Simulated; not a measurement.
# Vibrations at N_P in InP (F-43m)

Aim: the vibrational modes that N_P brings to InP (F-43m) at charge 0. Model: a cell of 64 host atoms with 1 P taken out and 1 N put in, relaxed beforehand.

Main program and level: unnamed code; plane-wave PAW DFT, PBE; finite-displacement force constants among the atoms nearest to a defect, the others at rest; PAW set soft_1.

## Step 1: Set-up

The cell holds 64 atoms: 32 In, 31 P and 1 N. Its edges and angles: a = 11.920 Å, b = 11.920 Å, c = 11.920 Å, α = 90.0°, β = 90.0°, γ = 90.0°. It derives from InP (space group F-43m). Nearest the centre at fractional (0.375, 0.375, 0.375): N8 at 0.00 Å, In12 at 2.29 Å, In34 at 2.29 Å, In19 at 2.29 Å, In57 at 2.29 Å, P5 at 4.13 Å, P7 at 4.13 Å, P15 at 4.13 Å.

The cell's shortest repeat is 11.9 Å.

## Step 2: Vibrational modes, charge 0

Forces under small displacements give the force constants. A mode that lives on the defect needs only the atoms around it, at up to six displacements each.

The 5 atoms nearest to the defect's light atom are displaced in turn, the others stay at rest.

Contents of phon.q0/input.yaml:

```yaml
crystal:
  lattice:
    - [11.92019542, 0.0, 0.0]
    - [0.0, 0.0, -11.92019542]
    - [0.0, 11.92019542, 0.0]
  atoms:
    - { symbol: In, position: [0.00015819107, 0.00032088597, 8.834682e-05] }
    - { symbol: In, position: [0.00086364451, 0.25034603515, 0.25010645424] }
    - { symbol: In, position: [0.25016666976, 0.00103701526, 0.2501004101] }
    - { symbol: In, position: [0.25019056001, 0.25033652688, 0.00080049762] }
    - { symbol: P, position: [0.12981229143, 0.12998438689, 0.37533035251] }
    - { symbol: P, position: [0.12982864196, 0.37555839544, 0.1297514665] }
    - { symbol: P, position: [0.37541098236, 0.12997562708, 0.12974989219] }
    - { symbol: "N", position: [0.37508745136, 0.37525458777, 0.3750183683] }
    - { symbol: In, position: [0.00227423885, 0.00242251325, 0.49945937137] }
    - { symbol: In, position: [0.00226696774, 0.25081600328, 0.74784229776] }
    - { symbol: In, position: [0.25064701968, 0.00243866198, 0.74784455798] }
    - { symbol: In, position: [0.26427318678, 0.2644257934, 0.48583844873] }
    - { symbol: P, position: [0.12550487604, 0.12567585496, 0.87482152725] }
    - { symbol: P, position: [0.12981891244, 0.37493559299, 0.62028696549] }
    - { symbol: P, position: [0.37477888006, 0.12998273626, 0.62029314426] }
    - { symbol: P, position: [0.37508753952, 0.37526212971, 0.87501480204] }
    - { symbol: In, position: [0.00227433431, 0.49967818381, 0.00219937508] }
    - { symbol: In, position: [0.00226516688, 0.7480778026, 0.25058202606] }
    - { symbol: In, position: [0.26426525249, 0.48608305822, 0.26420105236] }
    - { symbol: In, position: [0.25065479779, 0.74807335693, 0.00219342491] }
    - { symbol: P, position: [0.12981931795, 0.62053271308, 0.37471450925] }
    - { symbol: P, position: [0.12550396372, 0.87504531664, 0.12543027251] }
    - { symbol: P, position: [0.37477834503, 0.62052660453, 0.1297460821] }
    - { symbol: P, position: [0.37508819035, 0.87526154195, 0.37501613925] }
    - { symbol: In, position: [0.00087111693, 0.5001674877, 0.49993593968] }
    - { symbol: In, position: [0.00015340901, 0.75018786151, 0.74995170968] }
    - { symbol: In, position: [0.25016406746, 0.50017420561, 0.74923588016] }
    - { symbol: In, position: [0.25018780562, 0.74947385739, 0.49993771364] }
    - { symbol: P, position: [0.12549808399, 0.62483945891, 0.87522541072] }
    - { symbol: P, position: [0.1255120185, 0.87545356801, 0.62460913417] }
    - { symbol: P, position: [0.37540996142, 0.62052016244, 0.62029306879] }
    - { symbol: P, position: [0.3750877544, 0.87525553435, 0.87501725205] }
    - { symbol: In, position: [0.49953364173, 0.00242014029, 0.0021960141] }
    - { symbol: In, position: [0.48590904439, 0.26443724796, 0.26420337273] }
    - { symbol: In, position: [0.74790835878, 0.00243853805, 0.25058529467] }
    - { symbol: In, position: [0.74791715758, 0.25081179086, 0.0021918176] }
    - { symbol: P, position: [0.62036183951, 0.12998947692, 0.37471382827] }
    - { symbol: P, position: [0.6203623466, 0.37493693343, 0.12974289377] }
    - { symbol: P, position: [0.87488608272, 0.12566901905, 0.12543509872] }
    - { symbol: P, position: [0.87508415983, 0.37526282289, 0.37501704053] }
    - { symbol: In, position: [0.50000744806, 0.00103361042, 0.49993619722] }
    - { symbol: In, position: [0.50000338187, 0.25034366163, 0.74923916106] }
    - { symbol: In, position: [0.75001302157, 0.00032458117, 0.74994904363] }
    - { symbol: In, position: [0.74932048819, 0.25033585426, 0.49993944921] }
    - { symbol: P, position: [0.62467040312, 0.12566772833, 0.87522349342] }
    - { symbol: P, position: [0.62037146587, 0.37556500443, 0.62029642116] }
    - { symbol: P, position: [0.87530158154, 0.12565998614, 0.62460649996] }
    - { symbol: P, position: [0.87508963223, 0.37525440993, 0.87501824996] }
    - { symbol: In, position: [0.5000080614, 0.50016886211, 0.0007991965] }
    - { symbol: In, position: [0.50000212836, 0.7494775567, 0.25010348022] }
    - { symbol: In, position: [0.74930178546, 0.50017494663, 0.250098057] }
    - { symbol: In, position: [0.75003629235, 0.75018863626, 9.031263e-05] }
    - { symbol: P, position: [0.62035518691, 0.62052616144, 0.37533134222] }
    - { symbol: P, position: [0.62468387257, 0.87545551138, 0.12543798685] }
    - { symbol: P, position: [0.87530242931, 0.62483221894, 0.12543337881] }
    - { symbol: P, position: [0.87508969509, 0.87525632891, 0.37501681135] }
    - { symbol: In, position: [0.48591540786, 0.48606113436, 0.48584143905] }
    - { symbol: In, position: [0.499529506, 0.7480802872, 0.74784580094] }
    - { symbol: In, position: [0.74791108921, 0.49970287156, 0.74784849411] }
    - { symbol: In, position: [0.7479159307, 0.74807440778, 0.49945201568] }
    - { symbol: P, position: [0.62467724565, 0.62484812456, 0.87482303318] }
    - { symbol: P, position: [0.62467624367, 0.8750442444, 0.62460081281] }
    - { symbol: P, position: [0.8748853726, 0.62483961731, 0.62460396082] }
    - { symbol: P, position: [0.87508902306, 0.87526207051, 0.87501627433] }
  host:
    repeats: [2, 2, 2]
    atoms:
      - { symbol: In, position: [0.0, 0.0, 0.0] }
      - { symbol: In, position: [0.0, 0.5, 0.5] }
      # ... 6 more atoms of the perfect host
basis:
  ecutwfc: 420
  xc_grid: 2
hamiltonian:
  xc: pbe
  pseudopotentials: { kind: paw, paw: { folder: soft_1 } }
kpoints:
  mp_grid: { grid: [1, 1, 1] }
scf:
  occupations: { method: fermi_dirac, width: 0.01 }
  max_iter: 60
output: {}
checkpoint:
  read: "../q0.relax_smeared.run"
  write: "../phon.q0.run"
  compress: false
  write_wavefunctions: false
  write_every: 100000
phonons:
  supercell: [1, 1, 1]
  displaced_sites: [7, 11, 18, 33, 56]
```

The run is started by

```sh
$ dft run input.yaml --threads 4 --pin off --max-ram 7536MiB --backend cpu --events-out ev --progress --plain --runs-dir out
```

Numbers of over 12 decimals in the logs are rounded to 6 here.

The log of the run:

```text
[... repeated set-up lines and file paths are left out, and long positions are rounded to six places ...]
Warning: at least one further symmetry operation maps every atom of the structure, as the run holds it, onto an atom to within 1.43e-5 (fractional), and is not used: to satisfy it, and what else the atoms miss by up to 2.00e-5, twice [...]
Engine: dft, aarch64-unknown-linux-gnu
Pseudopotentials: kind: paw
Pseudopotential: In, paw, valence charge 13, recommended cutoff 420 eV (normal), soft_1/In.paw
Pseudopotential: P, paw, valence charge 5, recommended cutoff 420 eV (normal), soft_1/P.paw
Pseudopotential: N, paw, valence charge 5, recommended cutoff 420 eV (normal), soft_1/N.paw
Functional definition: PBE
  parameter kappa = 0.804
  parameter beta = 0.066725
  exchange = pbe_x(kappa = kappa, mu = beta*pi^2/3)
  correlation = pbe_c(beta = beta)
Crystal: 64 atoms, lattice volume = 1693.753 Å³
Basis set: ecut = 420 eV, 33059 PW (Γ), exchange–correlation on 160×160×160 points (8 copies of the dense FFT grid, shifted against one another)
Bands: 352, of which v1, the nominal top of the filled ones, is band 288 counted from 1 (287 counted from 0)
Symmetry: 1 space group operations
k-points: 1
Non-local potential: In, projectors of the file, l = 0: 2, l = 1: 2, l = 2: 2, l = 3: 1
Non-local potential: P, projectors of the file, l = 0: 2, l = 1: 2, l = 2: 1
Non-local potential: N, projectors of the file, l = 0: 2, l = 1: 2, l = 2: 1
PAW form: soft (Blöchl's): semilocal exchange-correlation on the pseudo side does not see the compensation charge
PAW one-centre angular grid: In, 590 points (default); XC on 64 Gauss nodes
PAW one-centre angular grid: P, 110 points (default); XC on 64 Gauss nodes
PAW one-centre angular grid: N, 110 points (default); XC on 64 Gauss nodes
Initial density: read from a saved state, or passed on in memory by an earlier SCF of this step, an earlier step, the calling program or the single point that the run made first
Stability of the state it starts from, as read at its close in the unpolarized treatment: not read negative (Ritz values of 1 − χ₀K, real part plus size of imaginary part, from 1.2 to 2.0, by its mixing steps under no symmetry)
Initial wavefunctions: those read from a saved state, or passed on in memory by an earlier step or the calling program
Functional: x = pbe(κ = 0.804, μ = 0.219515), c = pbe(β = 0.066725)
iter 1 solved again at ethr=4.03e-12 eV; its pass at ethr=3.10e-3 eV (dr2=2.32e-8 eV) is discarded
SCF iter   1: F=—  HF=-202953.387792 eV  |F-HF|=—  |Δ(HF+E_count)|=         —  Δρ=9.36e-7  dr2=2.32e-8  ethr=4.03e-12  ⟨swp⟩=2.0  Hψ=978  notcnv=0
preconditioner: auto → Resta (q_TF=auto, 2.279 Å⁻¹)  ε∞=3.7  [insulator: Δε(μ)=0.151 eV  Ē_g=13.137 eV  σ=0.010 eV  W_gap=1.00  n_scr=340 (ndim 8)  ℏωp=21.7 eV  f_vac=0.027  D(μ)=0.36/eV (n_scr^D=0)  ε∞_Penn≈3.7]
SCF iter   2: F=—  HF=-202953.387792 eV  |F-HF|=—  |Δ(HF+E_count)|=   8.73e-9  Δρ=5.92e-7  dr2=6.94e-9  ethr=4.02e-12  ⟨swp⟩=2.0  Hψ=640  notcnv=0
SCF iter   3: F=—  HF=-202953.387792 eV  |F-HF|=—  |Δ(HF+E_count)|=   6.66e-9  Δρ=4.05e-7  dr2=3.98e-9  ethr=1.20e-12  ⟨swp⟩=2.0  Hψ=640  notcnv=0
SCF iter   4: F=—  HF=-202953.387792 eV  |F-HF|=—  |Δ(HF+E_count)|=   2.91e-9  Δρ=2.51e-7  dr2=2.37e-9  ethr=1.00e-12  ⟨swp⟩=2.0  Hψ=641  notcnv=0
SCF iter   5: F=-202953.387792 eV  HF=-202953.387792 eV  |F-HF|=2.91e-11  |Δ(HF+E_count)|=  2.91e-11  Δρ=3.20e-8  dr2=2.90e-11  ethr=1.00e-12  ⟨swp⟩=5.0  Hψ=1418  notcnv=0
SCF 1 converged in 5 iterations: F = -202953.387792 eV  dr2 = 2.90e-11
[...]
SCF 2 converged in 9 iterations: F = -202953.387768 eV  dr2 = 4.41e-12
[...]
SCF 3 converged in 7 iterations: F = -202953.387771 eV  dr2 = 1.08e-12
[...]
SCF 4 converged in 9 iterations: F = -202953.387770 eV  dr2 = 3.30e-12
[...]
SCF 5 converged in 7 iterations: F = -202953.387769 eV  dr2 = 1.25e-12
[...]
SCF 6 converged in 9 iterations: F = -202953.387770 eV  dr2 = 3.24e-12
[...]
SCF 7 converged in 7 iterations: F = -202953.387769 eV  dr2 = 1.07e-12
[...]
SCF 8 converged in 9 iterations: F = -202953.387769 eV  dr2 = 4.41e-12
[...]
SCF 9 converged in 7 iterations: F = -202953.387770 eV  dr2 = 9.63e-13
[...]
SCF 10 converged in 9 iterations: F = -202953.387769 eV  dr2 = 4.37e-12
[...]
SCF 11 converged in 7 iterations: F = -202953.387770 eV  dr2 = 9.67e-13
[...]
SCF 12 converged in 9 iterations: F = -202953.387769 eV  dr2 = 4.52e-12
[...]
SCF 13 converged in 7 iterations: F = -202953.387770 eV  dr2 = 1.11e-12
[...]
SCF 14 converged in 9 iterations: F = -202953.387768 eV  dr2 = 9.69e-13
[...]
SCF 27 converged in 7 iterations: F = -202953.387769 eV  dr2 = 1.31e-12
[...]
SCF 28 converged in 9 iterations: F = -202953.387771 eV  dr2 = 3.31e-12
[...]
SCF 29 converged in 7 iterations: F = -202953.387768 eV  dr2 = 1.23e-12
[...]
SCF 30 converged in 9 iterations: F = -202953.387767 eV  dr2 = 4.59e-12
[...]
SCF 31 converged in 7 iterations: F = -202953.387772 eV  dr2 = 9.09e-13
SCF converged after 5 iterations
Free energy (F): -202953.387792 eV
Harris-Foulkes:  -202953.387792 eV  (|F-HF|=2.91e-11)
Internal energy: -202953.387486 eV  (E = F + TS)
E sigma→0 (E₀):  -202953.387639 eV
Entropy (-TS):   -0.000306 eV (-0.005 meV/atom)
Fermi energy:    6.450076 eV
--- Per-component energies (eV) ---
  E_band       = -1972.656046
  E_kinetic    = 9213.693854
  E_local      = -43945.667741  (includes V_loc(G=0)·N_el)
  E_nonlocal   = 11507.231807
  E_hartree    = 17604.270338
  E_xc         = -6852.757532
  E_vxc        = -4775.942412  (∫ρ·V_xc dr)
  E_paw        = -152165.195217  (= ΣΔE_a)
  E_vpaw       = -9180.517512  (= ΣTr[D̂ρ^β])
  E_aug_tail   = 0.005386  (compensation charges beyond the density's cutoff)
  E_ewald      = -38314.968381
  E_smearing   = -0.000306  (= −TS)
  E_closure    = 0.000000  (closes the sum)
  Σ components = -202953.387792   (vs F -202953.387792, Δ=0.00e0)
--- Forces (eV/Å), atoms counted from 1 ---
  atom   1  In     0.00032720     0.00022365    -0.00042388
  atom   2  In     0.00061910     0.00016648    -0.00007018
  [... 2 atoms left out ...]
  atom   5  P     -0.00021663     0.00012456     0.00042736
  atom   6  P     -0.00053844    -0.00040209    -0.00024581
  atom   7  P      0.00004209    -0.00033051     0.00022552
  atom   8  N      0.00006469     0.00013114     0.00006033
  [... 3 atoms left out ...]
  atom  12  In    -0.00068412     0.00031651     0.00018282
  [... 2 atoms left out ...]
  atom  15  P      0.00001962     0.00025710     0.00043799
  [... 3 atoms left out ...]
  atom  19  In    -0.00032100    -0.00036322    -0.00026610
  [... 14 atoms left out ...]
  atom  34  In     0.00052950    -0.00082409     0.00060697
  [... 2 atoms left out ...]
  atom  37  P      0.00033557    -0.00009489     0.00045959
  [... 19 atoms left out ...]
  atom  57  In     0.00035696     0.00053883    -0.00094155
  [... 7 atoms left out ...]
  max |Σ_I F_I| component: 7.12e-7 eV/Å
--- Band table (eV) ---
  k-point 0: bands = ["-8.5922", "-7.9262", "-7.9262", "-7.9056", [... 344 left out ...] "11.1926", "11.2251", "11.3274", "11.3274"]
--- Phonons: 30 displaced members + reference (amplitude 0.0025 Å, Σ member SCF iterations 237) ---
  symmetry images taken by strict's conditions (phonons.symmetry_images: auto; settled by no image being taken that strict refuses)
  force constants formed among 5 of 64 sites (N 7, In 11, In 18, In 33, In 56); the other 59 at rest. The modes move the named sites alone.
  the frequencies, the zero-point energy and the sums are of the block with the acoustic sum rule laid on its rows. Row sums over every site: 7.8e-5 eV/Å² at the most
  transpose residual: 9.1e-6 eV/Å²
  largest component of a force at the reference: 9.4e-4 eV/Å on a named site, 1.4e-3 eV/Å on a site at rest
  frequencies among the named sites at Γ of the cell (cm⁻¹): 97.53 97.53 97.53 123.28 123.29 123.30 133.58 133.59 133.59 136.14 136.14 161.46 395.29 395.31 395.33
  unstable modes among the named sites: 0
  frequencies as built, with no sum rule (cm⁻¹): 97.53 97.53 97.53 123.28 123.29 123.30 133.58 133.59 133.59 136.14 136.14 161.46 395.29 395.31 395.33
  zero-point energy: 0.166319 eV/cell   skipped modes (ω ≤ 0): 0
  not written: the harmonic force-constant file, the file of eigenvectors (these modes' are written with the force constants), the density of states and the dispersion, which are of every site
```

Elapsed: 7.6 min, on 4 threads of Arm Neoverse V1, shared host; peak memory 2 GiB; 29 min of CPU time.

The column dr2 measures how far the density is from self-consistency, as an energy; F and HF (Harris–Foulkes) agree once it is small.

Frequencies (cm⁻¹): 98, 98, 98, 123, 123, 123, 134, 134, 134, 136, 136, 161, 395, 395, 395.

The highest modes, neighbours within 0.3 cm⁻¹ together, with the atoms that hold the largest share of the mass-weighted motion:

```csv
mode (cm⁻¹),modes,mostly on,share
395,3,N8,0.97
161,1,4 In atoms,1.00
136,2,4 In atoms,1.00
134,3,4 In atoms,1.00
123,3,4 In atoms,1.00
```

Displacements in the mode at 395 cm⁻¹ (one member of the set), the longest set to 1:

```csv
atom,x,y,z
N8,-0.31,0.66,-0.68
In34,0.02,-0.03,0.03
In57,-0.01,-0.02,0.02
```

The same force constants with one atom's mass changed (harmonic; one of equivalent atoms and modes; a selection: the three modes with most weight on each atom were tried, and rows pass where the shift fits the atom's share).

```csv
atom,mass (u),new mass (u),mode (cm⁻¹),with the new mass (cm⁻¹),old over new
N8,14.007,15.000,395,382,1.034
N8,14.007,15.000,395,382,1.033
```

## Step 3: Results

- atoms displaced: 5
- highest modes: 395 (3 modes), 161, 136 (2 modes), 134 (3 modes) cm⁻¹
- highest mode lies on: N8, share 0.97

The highest mode among the displaced atoms lies at 395 cm⁻¹, with a share of 0.97 on N8. More than 3 % above the host's highest zone-centre mode (320 cm⁻¹, from a linear-response run of the host's unit cell, which may be at another functional or a lower cutoff, so it is good to some per cent) lie 395 cm⁻¹ (3 modes, N8). A mode above the host's spectrum can't spread into the crystal, and holding atoms can only lower the highest mode, so that one is local unless the host has higher modes off the zone centre. In the relaxed cell the nearest neighbours of N8 are In34 at 2.29 Å, In57 at 2.29 Å and In12 at 2.29 Å. Limits: harmonic modes at zero temperature, the far atoms held, one cell of 64 atoms sampled at the zone centre, and PBE's own bond lengths, which move frequencies by a few per cent.

[Logs are printed without paths, hosts, clocks, repeated set-up lines and the standing remarks that a program may print on its own settings, such as how far it seeks lower states.]

[Hosts, paths, dates, database ids (printed as entryN), source tags and the programs' standing remarks are cut or masked in the printed files.]

[For some hosts the program warned that the k-mesh of the response run may be too coarse for force constants and the static dielectric constant; such warnings are not shown here.]
